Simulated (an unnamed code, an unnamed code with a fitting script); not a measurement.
# Mesh, cutoff and frequencies in RPA: MgO (Fm-3m)

Wanted: convergence and cost of the RPA correlation energy of MgO (Fm-3m).

Calculated with the unnamed code; EXX+RPA on LDA, plane waves, norm-conserving pseudopotentials.

This is a report of a sequence of runs, with most program output left out.

The database entry behind the starting cell lists a temperature of 1305 K, so it need not match the best structure at ambient conditions.

## Step 1: Starting point

It takes space group Fm-3m (No. 225, cubic). Conventional cell: a = 4.270 Å, b = 4.270 Å, c = 4.270 Å, α = 90.00°, β = 90.00°, γ = 90.00°. Nearest to Mg lie 6 O at 2.14 Å. Nearest to O lie 6 Mg at 2.14 Å. Farther neighbours and most contacts between anions are not listed.

The cell and positions come from the Crystallography Open Database and are kept as given unless a step says otherwise. The program's search for lower electronic states was switched off, so nothing shows that the state found is the lowest.

## Step 2: Base settings, 4×4×4 mesh, cutoffs to 160 eV, 89 empty bands

The RPA correlation energy is summed at several response cutoffs, since it converges slowly from above.

The input, input.yaml:

```yaml
crystal:
  lattice:
    - [0.0, 2.13515, 2.13515]
    - [2.13515, 0.0, 2.13515]
    - [2.13515, 2.13515, 0.0]
  atoms:
    - { symbol: Mg, position: [0.0, 0.0, 0.0] }
    - { symbol: O, position: [0.5, 0.5, 0.5] }
kpoints:
  mp_grid: { grid: [4, 4, 4] }
hamiltonian:
  xc: lda
  pseudopotentials: { kind: nc, xc_functional: pbe }
scf:
  occupations: { method: fixed }
  lower_state_search: "off"
  convergence: { dr2_threshold: 1.0e-09 }
output:
  rpa_energy:
    ecut_chi_ladder: [96, 112, 128, 144, 160]
    long_wavelength: optical_limit
    n_empty_bands: 89
basis:
  ecutwfc: 1240.0
  xc_grid: 3
```

Started as:

```
> dft run input.yaml --threads 8 --pin off --max-ram 18432MiB --backend cpu --events-out ev --progress --plain --runs-dir out
```

Run time: 3.1 s. Hardware: 8 threads of Arm Neoverse V2, shared host; peak memory 0.45 GiB.

Numbers from this step:

```
exact exchange energy  : -297.6130 eV
RPA correlation energy : -17.53 eV
```

Extrapolated from these cutoffs, the correlation energy is -8.77 eV per atom (fit error 0.18); such a limit moves with the range of cutoffs.

RPA ladder, by row:

```csv
response cutoff (eV),mean plane waves,sphere-equivalent cutoff (eV),correlation energy (eV)
96,41.95,96.57,-10.87
112,52.86,112.7,-11.94
128,64.23,128.3,-12.89
144,76.7,144.4,-13.76
160,90.14,160.8,-14.56
```

## Step 3: Base settings, 4×4×4 mesh, cutoffs to 160 eV, 93 empty bands, volume +5 %

The cell differs from the one that the last finished run ended in (a 3.020 → 3.069 Å, b 3.020 → 3.069 Å, c 3.020 → 3.069 Å).

input.yaml, the sections that differ from step 2:

```yaml
crystal:
  lattice:
    - [0.0, 2.1701586813, 2.1701586813]
    - [2.1701586813, 0.0, 2.1701586813]
    - [2.1701586813, 2.1701586813, 0.0]
  atoms:
    - { symbol: Mg, position: [0.0, 0.0, 0.0] }
    - { symbol: O, position: [0.5, 0.5, 0.5] }
output:
  rpa_energy:
    ecut_chi_ladder: [96, 112, 128, 144, 160]
    long_wavelength: optical_limit
    n_empty_bands: 93
# kpoints, hamiltonian, scf, basis: as in step 2
```

Elapsed: 3.1 s, on 8 threads; peak memory 0.47 GiB; 19 s of CPU time.

This step gave:

- exact exchange energy: -296.9104 eV
- RPA correlation energy: -17.45 eV

Extrapolated from these cutoffs, the correlation energy is -8.72 eV per atom (fit error 0.18); such a limit moves with the range of cutoffs.

RPA ladder, by row:

```csv
response cutoff (eV),mean plane waves,sphere-equivalent cutoff (eV),correlation energy (eV)
96,42.83,94.78,-10.78
112,55.11,112.1,-11.95
128,66.95,127.7,-12.89
144,79.14,142.7,-13.71
160,93.52,159.5,-14.54
```

## Step 4: Response cutoff, 4×4×4 mesh, cutoffs to 90 eV, 37 empty bands

input.yaml, the sections that differ from step 3:

```yaml
crystal:
  lattice:
    - [0.0, 2.13515, 2.13515]
    - [2.13515, 0.0, 2.13515]
    - [2.13515, 2.13515, 0.0]
  atoms:
    - { symbol: Mg, position: [0.0, 0.0, 0.0] }
    - { symbol: O, position: [0.5, 0.5, 0.5] }
output:
  rpa_energy:
    ecut_chi_ladder: [54, 63, 72, 81, 90]
    long_wavelength: optical_limit
    n_empty_bands: 37
# kpoints, hamiltonian, scf, basis: as in step 3
```

Wall time 2.1 s (8 threads); peak memory 0.3 GiB; 12 s of CPU time.

This step gave:

```yaml
exact_exchange_energy: -297.6130 eV
rpa_correlation_energy: -12.97 eV
```

Extrapolated from these cutoffs, the correlation energy is -6.48 eV per atom (fit error 0.16); such a limit moves with the range of cutoffs.

## Step 5: Response cutoff, 4×4×4 mesh, cutoffs to 90 eV, 39 empty bands, volume +5 %

input.yaml, the sections that differ from step 4:

```yaml
crystal:
  lattice:
    - [0.0, 2.1701586813, 2.1701586813]
    - [2.1701586813, 0.0, 2.1701586813]
    - [2.1701586813, 2.1701586813, 0.0]
  atoms:
    - { symbol: Mg, position: [0.0, 0.0, 0.0] }
    - { symbol: O, position: [0.5, 0.5, 0.5] }
output:
  rpa_energy:
    ecut_chi_ladder: [54, 63, 72, 81, 90]
    long_wavelength: optical_limit
    n_empty_bands: 39
# kpoints, hamiltonian, scf, basis: as in step 4
```

The job ended after 2.2 s (8 threads; peak memory 0.32 GiB; 13 s of CPU time).

This step gave:

```
exact exchange energy  : -296.9104 eV
RPA correlation energy : -13.15 eV
```

Extrapolated from these cutoffs, the correlation energy is -6.58 eV per atom (fit error 0.17); such a limit moves with the range of cutoffs.

## Step 6: Response cutoff, 4×4×4 mesh, cutoffs to 240 eV, 164 empty bands

input.yaml, the sections that differ from step 5:

```yaml
crystal:
  lattice:
    - [0.0, 2.13515, 2.13515]
    - [2.13515, 0.0, 2.13515]
    - [2.13515, 2.13515, 0.0]
  atoms:
    - { symbol: Mg, position: [0.0, 0.0, 0.0] }
    - { symbol: O, position: [0.5, 0.5, 0.5] }
output:
  rpa_energy:
    ecut_chi_ladder: [144, 168, 192, 216, 240]
    long_wavelength: optical_limit
    n_empty_bands: 164
# kpoints, hamiltonian, scf, basis: as in step 5
```

The job ended after 5.2 s (8 threads; peak memory 0.73 GiB; 33 s of CPU time).

This step gave:

```yaml
exact_exchange_energy: -297.6130 eV
rpa_correlation_energy: -20.50 eV
```

Extrapolated from these cutoffs, the correlation energy is -10.25 eV per atom (fit error 0.15); such a limit moves with the range of cutoffs.

## Step 7: Response cutoff, 4×4×4 mesh, cutoffs to 240 eV, 172 empty bands, volume +5 %

input.yaml, the sections that differ from step 6:

```yaml
crystal:
  lattice:
    - [0.0, 2.1701586813, 2.1701586813]
    - [2.1701586813, 0.0, 2.1701586813]
    - [2.1701586813, 2.1701586813, 0.0]
  atoms:
    - { symbol: Mg, position: [0.0, 0.0, 0.0] }
    - { symbol: O, position: [0.5, 0.5, 0.5] }
output:
  rpa_energy:
    ecut_chi_ladder: [144, 168, 192, 216, 240]
    long_wavelength: optical_limit
    n_empty_bands: 172
# kpoints, hamiltonian, scf, basis: as in step 6
```

Wall time 5.5 s (8 threads); peak memory 0.78 GiB.

This step gave:

| Property | Result |
| --- | --- |
| exact exchange energy | -296.9104 eV |
| RPA correlation energy | -20.51 eV |

Extrapolated from these cutoffs, the correlation energy is -10.25 eV per atom (fit error 0.15); such a limit moves with the range of cutoffs.

## Step 8: Bands, 4×4×4 mesh, cutoffs to 160 eV, 12 empty bands

input.yaml, the sections that differ from step 7:

```yaml
crystal:
  lattice:
    - [0.0, 2.13515, 2.13515]
    - [2.13515, 0.0, 2.13515]
    - [2.13515, 2.13515, 0.0]
  atoms:
    - { symbol: Mg, position: [0.0, 0.0, 0.0] }
    - { symbol: O, position: [0.5, 0.5, 0.5] }
output:
  rpa_energy:
    ecut_chi_ladder: [96, 112, 128, 144, 160]
    long_wavelength: optical_limit
    n_empty_bands: 12
# kpoints, hamiltonian, scf, basis: as in step 7
```

It took 2.2 s on 8 threads; peak memory 0.34 GiB.

Numbers from this step:

| Property | Result |
| --- | --- |
| exact exchange energy | -297.6130 eV |
| RPA correlation energy | -17.79 eV |

Extrapolated from these cutoffs, the correlation energy is -8.89 eV per atom (fit error 0.18); such a limit moves with the range of cutoffs.

## Step 9: Bands, 4×4×4 mesh, cutoffs to 160 eV, 12 empty bands, volume +5 %

Edit input.yaml of step 8 so:

```diff
@@ -2,5 +2,5 @@
   lattice:
-    - [0.0, 2.13515, 2.13515]
-    - [2.13515, 0.0, 2.13515]
-    - [2.13515, 2.13515, 0.0]
+    - [0.0, 2.1701586813, 2.1701586813]
+    - [2.1701586813, 0.0, 2.1701586813]
+    - [2.1701586813, 2.1701586813, 0.0]
   atoms:
```

It took 2.1 s on 8 threads; peak memory 0.34 GiB.

Numbers from this step:

- exact exchange energy: -296.9104 eV
- RPA correlation energy: -17.71 eV

Extrapolated from these cutoffs, the correlation energy is -8.85 eV per atom (fit error 0.18); such a limit moves with the range of cutoffs.

## Step 10: Bands, 4×4×4 mesh, cutoffs to 160 eV, 27 empty bands

input.yaml, the sections that differ from step 9:

```yaml
crystal:
  lattice:
    - [0.0, 2.13515, 2.13515]
    - [2.13515, 0.0, 2.13515]
    - [2.13515, 2.13515, 0.0]
  atoms:
    - { symbol: Mg, position: [0.0, 0.0, 0.0] }
    - { symbol: O, position: [0.5, 0.5, 0.5] }
output:
  rpa_energy:
    ecut_chi_ladder: [96, 112, 128, 144, 160]
    long_wavelength: optical_limit
    n_empty_bands: 27
# kpoints, hamiltonian, scf, basis: as in step 9
```

Elapsed: 2.3 s, on 8 threads; peak memory 0.36 GiB.

Numbers from this step:

- exact exchange energy: -297.6130 eV
- RPA correlation energy: -17.61 eV

Extrapolated from these cutoffs, the correlation energy is -8.80 eV per atom (fit error 0.18); such a limit moves with the range of cutoffs.

## Step 11: Bands, 4×4×4 mesh, cutoffs to 160 eV, 28 empty bands, volume +5 %

input.yaml, the sections that differ from step 10:

```yaml
crystal:
  lattice:
    - [0.0, 2.1701586813, 2.1701586813]
    - [2.1701586813, 0.0, 2.1701586813]
    - [2.1701586813, 2.1701586813, 0.0]
  atoms:
    - { symbol: Mg, position: [0.0, 0.0, 0.0] }
    - { symbol: O, position: [0.5, 0.5, 0.5] }
output:
  rpa_energy:
    ecut_chi_ladder: [96, 112, 128, 144, 160]
    long_wavelength: optical_limit
    n_empty_bands: 28
# kpoints, hamiltonian, scf, basis: as in step 10
```

Run time: 2.3 s. Hardware: 8 threads; peak memory 0.36 GiB.

This step gave:

* exact exchange energy: -296.9104 eV
* RPA correlation energy: -17.51 eV

Extrapolated from these cutoffs, the correlation energy is -8.76 eV per atom (fit error 0.18); such a limit moves with the range of cutoffs.

## Step 12: k mesh, 3×3×3 mesh, cutoffs to 160 eV, 89 empty bands

input.yaml, the sections that differ from step 11:

```yaml
crystal:
  lattice:
    - [0.0, 2.13515, 2.13515]
    - [2.13515, 0.0, 2.13515]
    - [2.13515, 2.13515, 0.0]
  atoms:
    - { symbol: Mg, position: [0.0, 0.0, 0.0] }
    - { symbol: O, position: [0.5, 0.5, 0.5] }
kpoints:
  mp_grid: { grid: [3, 3, 3] }
output:
  rpa_energy:
    ecut_chi_ladder: [96, 112, 128, 144, 160]
    long_wavelength: optical_limit
    n_empty_bands: 89
# hamiltonian, scf, basis: as in step 11
```

Wall time 1.3 s (8 threads); peak memory 0.35 GiB; 6.4 s of CPU time.

This step gave:

* exact exchange energy: -297.7631 eV
* RPA correlation energy: -17.54 eV

Extrapolated from these cutoffs, the correlation energy is -8.77 eV per atom (fit error 0.17); such a limit moves with the range of cutoffs.

## Step 13: k mesh, 3×3×3 mesh, cutoffs to 160 eV, 93 empty bands, volume +5 %

input.yaml, the sections that differ from step 12:

```yaml
crystal:
  lattice:
    - [0.0, 2.1701586813, 2.1701586813]
    - [2.1701586813, 0.0, 2.1701586813]
    - [2.1701586813, 2.1701586813, 0.0]
  atoms:
    - { symbol: Mg, position: [0.0, 0.0, 0.0] }
    - { symbol: O, position: [0.5, 0.5, 0.5] }
output:
  rpa_energy:
    ecut_chi_ladder: [96, 112, 128, 144, 160]
    long_wavelength: optical_limit
    n_empty_bands: 93
# kpoints, hamiltonian, scf, basis: as in step 12
```

The job ended after 1.3 s (8 threads; peak memory 0.36 GiB; 6.7 s of CPU time).

Numbers from this step:

| Item | Value |
| --- | --- |
| exact exchange energy | -297.0608 eV |
| RPA correlation energy | -17.76 eV |

Extrapolated from these cutoffs, the correlation energy is -8.88 eV per atom (fit error 0.17); such a limit moves with the range of cutoffs.

## Step 14: k mesh, 5×5×5 mesh, cutoffs to 160 eV, 89 empty bands

input.yaml, the sections that differ from step 13:

```yaml
crystal:
  lattice:
    - [0.0, 2.13515, 2.13515]
    - [2.13515, 0.0, 2.13515]
    - [2.13515, 2.13515, 0.0]
  atoms:
    - { symbol: Mg, position: [0.0, 0.0, 0.0] }
    - { symbol: O, position: [0.5, 0.5, 0.5] }
kpoints:
  mp_grid: { grid: [5, 5, 5] }
output:
  rpa_energy:
    ecut_chi_ladder: [96, 112, 128, 144, 160]
    long_wavelength: optical_limit
    n_empty_bands: 89
# hamiltonian, scf, basis: as in step 13
```

Wall time 7 s (8 threads); peak memory 0.46 GiB.

Numbers from this step:

- exact exchange energy: -297.5831 eV
- RPA correlation energy: -17.42 eV

Extrapolated from these cutoffs, the correlation energy is -8.71 eV per atom (fit error 0.19); such a limit moves with the range of cutoffs.

## Step 15: k mesh, 5×5×5 mesh, cutoffs to 160 eV, 93 empty bands, volume +5 %

input.yaml, the sections that differ from step 14:

```yaml
crystal:
  lattice:
    - [0.0, 2.1701586813, 2.1701586813]
    - [2.1701586813, 0.0, 2.1701586813]
    - [2.1701586813, 2.1701586813, 0.0]
  atoms:
    - { symbol: Mg, position: [0.0, 0.0, 0.0] }
    - { symbol: O, position: [0.5, 0.5, 0.5] }
output:
  rpa_energy:
    ecut_chi_ladder: [96, 112, 128, 144, 160]
    long_wavelength: optical_limit
    n_empty_bands: 93
# kpoints, hamiltonian, scf, basis: as in step 14
```

Elapsed: 7.3 s, on 8 threads; peak memory 0.48 GiB.

Numbers from this step:

```yaml
exact_exchange_energy: -296.8798 eV
rpa_correlation_energy: -17.58 eV
```

Extrapolated from these cutoffs, the correlation energy is -8.79 eV per atom (fit error 0.18); such a limit moves with the range of cutoffs.

## Step 16: Long-wave term, 4×4×4 mesh, cutoffs to 160 eV, 89 empty bands

input.yaml, the sections that differ from step 15:

```yaml
crystal:
  lattice:
    - [0.0, 2.13515, 2.13515]
    - [2.13515, 0.0, 2.13515]
    - [2.13515, 2.13515, 0.0]
  atoms:
    - { symbol: Mg, position: [0.0, 0.0, 0.0] }
    - { symbol: O, position: [0.5, 0.5, 0.5] }
kpoints:
  mp_grid: { grid: [4, 4, 4] }
output:
  rpa_energy:
    ecut_chi_ladder: [96, 112, 128, 144, 160]
    long_wavelength: neglected
    n_empty_bands: 89
# hamiltonian, scf, basis: as in step 15
```

Run time: 3.1 s. Hardware: 8 threads; peak memory 0.44 GiB; 18 s of CPU time.

Numbers from this step:

| Property | Result |
| --- | --- |
| exact exchange energy | -297.7513 eV |
| RPA correlation energy | -17.49 eV |

Extrapolated from these cutoffs, the correlation energy is -8.75 eV per atom (fit error 0.18); such a limit moves with the range of cutoffs.

## Step 17: Long-wave term, 4×4×4 mesh, cutoffs to 160 eV, 93 empty bands, volume +5 %

input.yaml, the sections that differ from step 16:

```yaml
crystal:
  lattice:
    - [0.0, 2.1701586813, 2.1701586813]
    - [2.1701586813, 0.0, 2.1701586813]
    - [2.1701586813, 2.1701586813, 0.0]
  atoms:
    - { symbol: Mg, position: [0.0, 0.0, 0.0] }
    - { symbol: O, position: [0.5, 0.5, 0.5] }
output:
  rpa_energy:
    ecut_chi_ladder: [96, 112, 128, 144, 160]
    long_wavelength: neglected
    n_empty_bands: 93
# kpoints, hamiltonian, scf, basis: as in step 16
```

It took 3.2 s on 8 threads; peak memory 0.47 GiB; 19 s of CPU time.

Numbers from this step:

```yaml
exact_exchange_energy: -297.0453 eV
rpa_correlation_energy: -17.40 eV
```

Extrapolated from these cutoffs, the correlation energy is -8.70 eV per atom (fit error 0.18); such a limit moves with the range of cutoffs.

## Step 18: Response cutoff, 4×4×4 mesh, cutoffs to 340 eV, 277 empty bands

input.yaml, the sections that differ from step 17:

```yaml
crystal:
  lattice:
    - [0.0, 2.13515, 2.13515]
    - [2.13515, 0.0, 2.13515]
    - [2.13515, 2.13515, 0.0]
  atoms:
    - { symbol: Mg, position: [0.0, 0.0, 0.0] }
    - { symbol: O, position: [0.5, 0.5, 0.5] }
output:
  rpa_energy:
    ecut_chi_ladder: [204, 238, 272, 306, 340]
    long_wavelength: optical_limit
    n_empty_bands: 277
# kpoints, hamiltonian, scf, basis: as in step 17
```

Elapsed: 11 s, on 8 threads; peak memory 1.3 GiB; 77 s of CPU time.

This step gave:

| Item | Value |
| --- | --- |
| exact exchange energy | -297.6130 eV |
| RPA correlation energy | -22.54 eV |

Extrapolated from these cutoffs, the correlation energy is -11.27 eV per atom (fit error 0.11); such a limit moves with the range of cutoffs.

## Step 19: Response cutoff, 4×4×4 mesh, cutoffs to 340 eV, 290 empty bands, volume +5 %

input.yaml, the sections that differ from step 18:

```yaml
crystal:
  lattice:
    - [0.0, 2.1701586813, 2.1701586813]
    - [2.1701586813, 0.0, 2.1701586813]
    - [2.1701586813, 2.1701586813, 0.0]
  atoms:
    - { symbol: Mg, position: [0.0, 0.0, 0.0] }
    - { symbol: O, position: [0.5, 0.5, 0.5] }
output:
  rpa_energy:
    ecut_chi_ladder: [204, 238, 272, 306, 340]
    long_wavelength: optical_limit
    n_empty_bands: 290
# kpoints, hamiltonian, scf, basis: as in step 18
```

The job ended after 12 s (8 threads; peak memory 1.4 GiB).

Numbers from this step:

```
exact exchange energy  : -296.9104 eV
RPA correlation energy : -22.56 eV
```

Extrapolated from these cutoffs, the correlation energy is -11.28 eV per atom (fit error 0.11); such a limit moves with the range of cutoffs.

## Step 20: Bands, 4×4×4 mesh, cutoffs to 160 eV, 216 empty bands

input.yaml, the sections that differ from step 19:

```yaml
crystal:
  lattice:
    - [0.0, 2.13515, 2.13515]
    - [2.13515, 0.0, 2.13515]
    - [2.13515, 2.13515, 0.0]
  atoms:
    - { symbol: Mg, position: [0.0, 0.0, 0.0] }
    - { symbol: O, position: [0.5, 0.5, 0.5] }
output:
  rpa_energy:
    ecut_chi_ladder: [96, 112, 128, 144, 160]
    long_wavelength: optical_limit
    n_empty_bands: 216
# kpoints, hamiltonian, scf, basis: as in step 19
```

Elapsed: 5.3 s, on 8 threads; peak memory 0.95 GiB.

Numbers from this step:

- exact exchange energy: -297.6130 eV
- RPA correlation energy: -17.53 eV

Extrapolated from these cutoffs, the correlation energy is -8.77 eV per atom (fit error 0.18); such a limit moves with the range of cutoffs.

## Step 21: Bands, 4×4×4 mesh, cutoffs to 160 eV, 226 empty bands, volume +5 %

input.yaml, the sections that differ from step 20:

```yaml
crystal:
  lattice:
    - [0.0, 2.1701586813, 2.1701586813]
    - [2.1701586813, 0.0, 2.1701586813]
    - [2.1701586813, 2.1701586813, 0.0]
  atoms:
    - { symbol: Mg, position: [0.0, 0.0, 0.0] }
    - { symbol: O, position: [0.5, 0.5, 0.5] }
output:
  rpa_energy:
    ecut_chi_ladder: [96, 112, 128, 144, 160]
    long_wavelength: optical_limit
    n_empty_bands: 226
# kpoints, hamiltonian, scf, basis: as in step 20
```

Wall time 5.7 s (8 threads); peak memory 1 GiB.

This step gave:

| Quantity | Value |
| --- | --- |
| exact exchange energy | -296.9104 eV |
| RPA correlation energy | -17.45 eV |

Extrapolated from these cutoffs, the correlation energy is -8.72 eV per atom (fit error 0.18); such a limit moves with the range of cutoffs.

[end of part 1 of 2]

[Paths, hosts, dates, memory and timing lines, banners, echoed tables and standing remarks are left out of the program output.]

[Logs are printed without paths, hosts, clocks, repeated set-up lines and the standing remarks that a program may print on its own settings, such as how far it seeks lower states.]

[Runs of the session that timed out or met a known fault of the program may be left out.]

[Hosts, paths, dates, database ids (printed as entryN), source tags and the programs' standing remarks are cut or masked in the printed files.]
